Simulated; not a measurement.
# Ag wire along [110], 4 atoms a period: bands by functional and under strain

What gap, if any, does the Ag wire along [110], 4 atoms a period have, and how does it change with the functional and under strain?

Program: an electronic-structure code. Level of theory: DFT PBE, plane waves, PAW; relaxation of a wire's period, in the first sound run; inputs show where later runs differ. Results are calculated unless marked as measured.

Most raw output is cut from this account.

## (1) Starting point

The cell holds 4 atoms: 4 Ag. Cell: a = 10.950 Å, b = 9.734 Å, c = 2.934 Å, α = 90.0°, β = 90.0°, γ = 90.0°. Vacuum lies along a and b. The structure's axis is c.

## (2) Relaxing the period

Band widths follow the bond lengths, so the wire is relaxed first. The atoms and the third cell vector are free; the box across stays fixed as vacuum. A Fermi-Dirac smearing is set since the result may be a metal. The pressure printed is a third of the stress's trace over the whole box, vacuum included; only the stress along the axis is relaxed.

input.yaml

```yaml
crystal:
  lattice:
    - [10.95, 0.0, 0.0]
    - [0.0, 9.734, 0.0]
    - [0.0, 0.0, 2.9344931419]
  atoms:
    - { symbol: Ag, position: [0.310502283, 0.500025331, 0.0] }
    - { symbol: Ag, position: [0.689497717, 0.500025331, 0.0] }
    - { symbol: Ag, position: [0.5, 0.349291144, 0.5] }
    - { symbol: Ag, position: [0.5, 0.650759517, 0.5] }
kpoints:
  mp_grid: { grid: [1, 1, 28] }
scf:
  occupations: { method: fermi_dirac, width: 0.05 }
hamiltonian:
  xc: pbe
relax:
  cell: { fix: [a, b, alpha, beta, gamma] }
  max_steps: 60
```

The run is started by

```sh
$ dft run input.yaml --threads 8 --pin off --max-ram 16384MiB --backend cpu --events-out ev --progress --plain --runs-dir out
```

Elapsed: 7 s, on 8 threads of Arm Neoverse V2, shared host; peak memory 0.91 GiB.

The steps of the relaxation:

```csv
step,energy less that of the first step (eV),largest force component (eV/Å),pressure (GPa),volume (Å³)
1,0.0000,0.5037,-1.07,312.78
2,-0.1339,0.2798,0.33,301.96
3,-0.1545,0.0199,0.06,299.80
4,-0.1555,0.0090,0.11,298.81
5*,-0.1539,0.0091,0.11,298.81
```

Relaxation steps marked * repeat the geometry before them on a plane-wave basis chosen anew for their cell, so energy and pressure can jump there.

The run keeps the 8 symmetry operations that it works with, so distortions that break them were not tested.

```csv
cell as run,before,after,change
c (Å),2.934,2.803,-4.5 %
```

The atoms that moved most (Å, along periodic axes as changes of fractional coordinates times the final cell, across vacuum about the mean position):

```csv
atom,dx,dy,dz,length
Ag1,0.162,0.000,0.000,0.162
Ag2,-0.162,0.000,0.000,0.162
Ag4,0.000,0.085,0.000,0.085
Ag3,0.000,-0.085,0.000,0.085
```

The relaxed structure:

```xyz
4
Lattice="10.9500 0.0000 0.0000 0.0000 9.7340 0.0000 0.0000 0.0000 2.8035" Properties=species:S:1:pos:R:3
Ag    3.5623    4.8672    0.0000
Ag    7.3877    4.8672    0.0000
Ag    5.4750    3.3153    1.4017
Ag    5.4750    6.4192    1.4017
```

Numbers from this step:

* energy at zero smearing: -30359.4637 eV
* cell length along the wire: 2.803 Å

The cell's length comes to 2.803 Å with spin left out.

## (3) The wire at its relaxed period

This step: DFT PBE, plane waves, PAW; channels and complex bands of a perfect wire.

At the relaxed period the Bloch states of the perfect wire are found at each energy: those that move forward count the open channels, and those that decay describe how a disturbance dies away inside the wire itself. An energy step of 0.035 eV is under the 0.039 eV that the program asks for its thermal average at 300 K.

input.yaml

```yaml
crystal:
  lattice:
    - [10.95, 0.0, 0.0]
    - [0.0, 9.734, 0.0]
    - [0.0, 0.0, 2.8034615811]
  atoms:
    - { symbol: Ag, position: [0.325325184, 0.500025331, 0.0] }
    - { symbol: Ag, position: [0.674674816, 0.500025331, 0.0] }
    - { symbol: Ag, position: [0.5, 0.34059012, 0.5] }
    - { symbol: Ag, position: [0.5, 0.659460541, 0.5] }
kpoints:
  mp_grid: { grid: [1, 1, 29] }
  band_path: { path: ["Γ", Z], npoints: 50 }
scf:
  occupations: { method: fermi_dirac, width: 0.05 }
hamiltonian:
  xc: pbe
output:
  transmission:
    e_range: [-2, 2]
    de: 0.035
    kmesh: [1, 1]
    reduced_basis: true
    leads: [[0, 0]]
  dos: { e_range: [-5, 4] }
  write_potential: true
  write_density: true
  volumetric_format: npy
  elf: true
```

It took 53 s on 8 threads; peak memory 2 GiB.

This step gave:

```
energy at zero smearing                                  : -30359.4531 eV
channels at the energy nearest the Fermi level, one spin : 3
conductance of the lead as this run defines it           : 3.000 G₀
band gap                                                 : 0 eV
```

Open channels of the lead, one spin against energy, zero at the Fermi level:

energy (eV), open channels of the lead, one spin and a bar from the least value:
```
   -2.000       1.00 
   -1.790       1.00 
   -1.615       2.00 ######
   -1.405       2.00 ######
   -1.195       3.00 ############
   -0.985       3.00 ############
   -0.810       3.00 ############
   -0.600       3.00 ############
   -0.390       3.00 ############
   -0.215       3.00 ############
   -0.005       3.00 ############
    0.205       3.00 ############
    0.415       3.00 ############
    0.590       4.00 ##################
    0.800       4.00 ##################
    1.010       4.00 ##################
    1.185       3.00 ############
    1.395       6.00 ##############################
    1.605       6.00 ##############################
    1.815       6.00 ##############################
```

The slowest values at each energy, most degenerate partners merged, listed up to 1.5 1/Å. Table of Im kz of the slowest decaying states by energy, zero at the Fermi level:

```csv
energy (eV),decay 1 (Å⁻¹),decay 2 (Å⁻¹),decay 3 (Å⁻¹),decay 4 (Å⁻¹)
-2.000,0.206,0.334,0.365,0.369
-1.790,0.0841,0.331,0.360,0.413
-1.615,0.286,0.375,0.424,0.461
-1.405,0.206,0.387,0.430,0.506
-1.195,0.394,0.432,0.538,0.549
-0.985,0.396,0.428,0.545,0.569
-0.810,0.395,0.421,0.549,0.551
-0.600,0.390,0.407,0.526,0.552
-0.390,0.381,0.387,0.497,0.553
-0.215,0.363,0.371,0.470,0.552
-0.005,0.323,0.355,0.436,0.548
0.205,0.265,0.335,0.400,0.543
0.415,0.171,0.309,0.362,0.536
0.590,0.283,0.327,0.528,0.641
0.800,0.245,0.278,0.518,0.637
1.010,0.193,0.216,0.505,0.632
1.185,0.00587,0.131,0.141,0.492
1.395,0.475,0.617,0.836,0.845
1.605,0.455,0.606,0.807,0.855
1.815,0.432,0.593,0.777,0.865
```

Electronic bands along the path, in eV, zero at the Fermi level:

```csv
point,band 36,band 37,band 38,band 39,band 40,band 41,band 42,band 43
Γ,-2.76,-2.70,-1.75,-1.21,0.55,1.31,1.33,3.29
halfway,-2.94,-2.91,-0.55,-0.04,1.80,2.96,3.28,5.04
Z,-2.63,1.13,1.25,2.43,2.99,4.44,4.75,5.21
```

Electrostatic potential energy in the ca plane at fractional y = 0.500, with atoms of Ag within 0.2 Å of it. With pseudopotentials it is smooth inside the atoms' cores, unlike the true potential.

Values in eV, 24 rows by 15 columns, each cell a mean:
```
  5   5   5   5   5   5   5   5   5   5   5   5   5   5   5
  5   5   5   5   5   5   5   5   5   5   5   5   5   5   5
  4   4   5   5   5   5   5   5   5   5   5   5   5   5   4
  4   4   4   4   4   4   4   4   4   4   4   4   4   4   4
  1   2   2   3   3   3   4   4   4   4   3   3   3   2   2
-12 -11  -8  -4  -1   1   2   3   3   2   1  -1  -4  -8 -11
-34 -33 -29 -23 -14  -5   0   1   1   0  -5 -14 -23 -29 -33
-38 -38 -38 -32 -23 -12  -3   0   0  -3 -12 -23 -32 -38 -38
-36 -35 -32 -25 -17  -7  -1   1   1  -1  -7 -17 -25 -32 -35
-16 -15 -12  -7  -3   0   2   3   3   2   0  -3  -7 -12 -15
  1   1   2   2   2   3   3   3   3   3   3   2   2   2   1
  4   4   4   3   3   3   2   2   2   2   3   3   3   4   4
  3   3   3   3   3   3   3   2   2   3   3   3   3   3   3
 -3  -3  -1   0   1   2   3   3   3   3   2   1   0  -1  -3
-27 -26 -22 -16  -8  -2   1   2   2   1  -2  -8 -16 -22 -26
-38 -38 -36 -30 -21 -10  -2   0   0  -2 -10 -21 -30 -36 -38
-38 -38 -36 -30 -21 -10  -2   0   0  -2 -10 -21 -30 -36 -38
-25 -24 -20 -14  -7  -2   1   2   2   1  -2  -7 -14 -20 -24
 -3  -3  -2   0   1   2   3   3   3   3   2   1   0  -2  -3
  3   3   3   3   4   4   4   4   4   4   4   4   3   3   3
  4   4   4   4   4   4   5   5   5   5   4   4   4   4   4
  5   5   5   5   5   5   5   5   5   5   5   5   5   5   5
  5   5   5   5   5   5   5   5   5   5   5   5   5   5   5
  5   5   5   5   5   5   5   5   5   5   5   5   5   5   5
```
Columns run along c (2.8 Å; values clipped at the 3rd and 97th percentile), rows up along a (10.9 Å). Atoms in or near the plane, at fractional coordinates: Ag at (0.00, 0.33), Ag at (0.00, 0.67).

Valence density in the ca plane at fractional y = 0.500, with atoms of Ag within 0.2 Å of it. It is the smooth field of the valence electrons, not physical close to the nuclei.

Ten steps, logarithmic in the rise over the least value, from '_' (0 e/Å³) to '@' (19 e/Å³), each cell a mean:
```
______________________________
______________________________
______________________________
______________________________
..____________________________
==----::....________....::----
%%%%##++==::........::==++##%%
@@@@%%##++--::....::--++##%%@@
%%%%##**==::::....::::==**##%%
++====--::............::--====
..............................
________................______
..............................
::::::....................::::
##**++==--::........::--==++**
@@@@%%##++--::....::--++##%%@@
@@@@%%##++--::....::--++##%%@@
****++==--::........::--==++**
::::......____________......::
______________________________
______________________________
______________________________
______________________________
______________________________
```
Columns run along c (2.8 Å), rows up along a (10.9 Å). Atoms in or near the plane, at fractional coordinates: Ag at (0.00, 0.33), Ag at (0.00, 0.67).

ELF in the ca plane at fractional y = 0.500, with atoms of Ag within 0.2 Å of it. It is the smooth field of the valence electrons, not physical close to the nuclei.

Ten even steps from '_' (0.00) to '@' (0.83), each cell a mean:
```
______________________________
______________________________
______________________________
..............____............
::::........................::
==------::::::::::::::::------
####**++==::::::::::::==++**##
@@@@%%**++--::::::::--++**%%@@
%%##**++==::::::::::::==++**##
====----::::::::::::::::----==
::::........................::
..............................
..............................
::::::::......::::......::::::
**++++==--::::::::::::--==++++
@@%%##**==--::::::::--==**##%%
@@%%##**++--::::::::--++**##%%
**++++==--::::::::::::--==++++
::::::::::............::::::::
..............................
______________________________
______________________________
______________________________
______________________________
```
Columns run along c (2.8 Å), rows up along a (10.9 Å). Atoms in or near the plane, at fractional coordinates: Ag at (0.00, 0.33), Ag at (0.00, 0.67).

By hand: the program gives 2.1808 × 10^14 S/m² over the cell's cross-section of 106.59 Å² = 1.066 × 10^-18 m², so one cell conducts 2.324 × 10^-4 S. Divided by G0 = 2e²/h = 7.748 × 10^-5 S this is 3.00 G0, a resistance of 4.30 kΩ.

At the computed energy nearest the Fermi level there are 3 channels a spin, and the thermal average gives 3.00 G₀.

## (4) Another level of theory, level LDA, cutoff 420 eV

This step: DFT LDA, plane waves, PAW; bands of a perfect wire at the PBE geometry.

The atoms stay at the PBE geometry and the functional changes. At fixed atoms LDA and the gradient-corrected functionals usually give like bands; this run checks that. Against the first PBE run of this kind, the mesh along the wire has 22 points against 29.

input.yaml, the sections that differ from step 3:

```yaml
kpoints:
  mp_grid: { grid: [1, 1, 22] }
  band_path: { path: ["Γ", Z], npoints: 50 }
hamiltonian:
  xc: lda
# crystal, scf: as in step 3
# output: removed
```

Run time: 3.1 s. Hardware: 8 threads; peak memory 0.85 GiB.

This step gave:

| Item | Value |
| --- | --- |
| energy at zero smearing | -29828.3540 eV |

The electronic bands at the labelled points (eV, zero at the Fermi level):

```csv
point,band 36,band 37,band 38,band 39,band 40,band 41,band 42,band 43
Γ,-2.74,-2.68,-1.81,-1.28,0.52,1.28,1.34,3.26
halfway,-2.93,-2.92,-0.62,-0.12,1.75,3.02,3.26,5.03
Z,-2.61,1.05,1.17,2.35,2.90,4.35,4.65,5.18
```

Bands cross the Fermi level, as under PBE at the relaxed period.

## (5) Another level of theory, level PBEsol, cutoff 420 eV

This step: DFT PBEsol, plane waves, PAW; bands of a perfect wire at the PBE geometry.

input.yaml: that of step 4 with these lines changed.

```diff
@@ -16,2 +16,2 @@
 hamiltonian:
-  xc: lda
+  xc: pbesol
```

The job ended after 3.2 s (8 threads; peak memory 0.86 GiB).

Electronic bands along the path, in eV, zero at the Fermi level:

```csv
point,band 36,band 37,band 38,band 39,band 40,band 41,band 42,band 43
Γ,-2.78,-2.72,-1.81,-1.27,0.53,1.26,1.31,3.27
halfway,-2.96,-2.95,-0.62,-0.11,1.77,2.98,3.24,5.03
Z,-2.64,1.03,1.16,2.33,2.89,4.40,4.70,5.21
```

Bands cross the Fermi level, as under PBE at the relaxed period.

## (6) Another level of theory, level r2SCAN, cutoff 500 eV

This step: DFT r2SCAN, plane waves, PAW; bands of a perfect wire at the PBE geometry.

The atoms stay at the PBE geometry and the functional changes. r2SCAN also reads the kinetic-energy density; it often gives larger moments and wider gaps than PBE, at a higher cost. Against the first PBE run of this kind, the cutoff is 500 eV against 420 and the mesh along the wire has 22 points against 29.

input.yaml: that of step 5 with these lines changed.

```diff
@@ -16,2 +16,2 @@
 hamiltonian:
-  xc: pbesol
+  xc: r2scan
```

The job ended after 6.1 s (8 threads; peak memory 1.5 GiB).

Bands cross the Fermi level, as under PBE at the relaxed period.

## (7) With spin-orbit coupling

This step: DFT PBE, plane waves, fully relativistic PAW; bands of a perfect wire with spin-orbit coupling.

Spin-orbit coupling mixes the spins and splits bands that cross or touch without it, so it can open or close channels. Fully relativistic datasets take the place of the scalar ones. Against the first PBE run of this kind, the mesh along the wire has 18 points against 29.

input.yaml: that of step 6 with these lines changed.

```diff
@@ -11,3 +11,3 @@
 kpoints:
-  mp_grid: { grid: [1, 1, 22] }
+  mp_grid: { grid: [1, 1, 18] }
   band_path: { path: ["Γ", Z], npoints: 50 }
@@ -16,2 +16,6 @@
 hamiltonian:
-  xc: r2scan
+  xc: pbe
+  pseudopotentials: { kind: paw_fr }
+magnetization:
+  noncollinear: true
+  spin_orbit: true
```

Wall time 42 s (8 threads); peak memory 3.1 GiB.

This step gave:

* energy at zero smearing: -30368.8401 eV

Electronic bands along the path, in eV, zero at the Fermi level:

```csv
point,band 73,band 74,band 75,band 76,band 77,band 78,band 79,band 80
Γ,-2.59,-2.59,-1.70,-1.70,-1.16,-1.16,0.60,0.60
halfway,-2.82,-2.82,-0.50,-0.50,0.00,0.00,1.84,1.84
Z,1.17,1.17,1.30,1.30,2.47,2.47,3.02,3.02
```

Bands cross the Fermi level, as under PBE at the relaxed period, with no moment.

(Part 1 of 2 ends here.)

[Logs are printed without paths, hosts, clocks, repeated set-up lines and the standing remarks that a program may print on its own settings, such as how far it seeks lower states.]

[Hosts, paths, dates, database ids (printed as entryN), source tags and the programs' standing remarks are cut or masked in the printed files.]
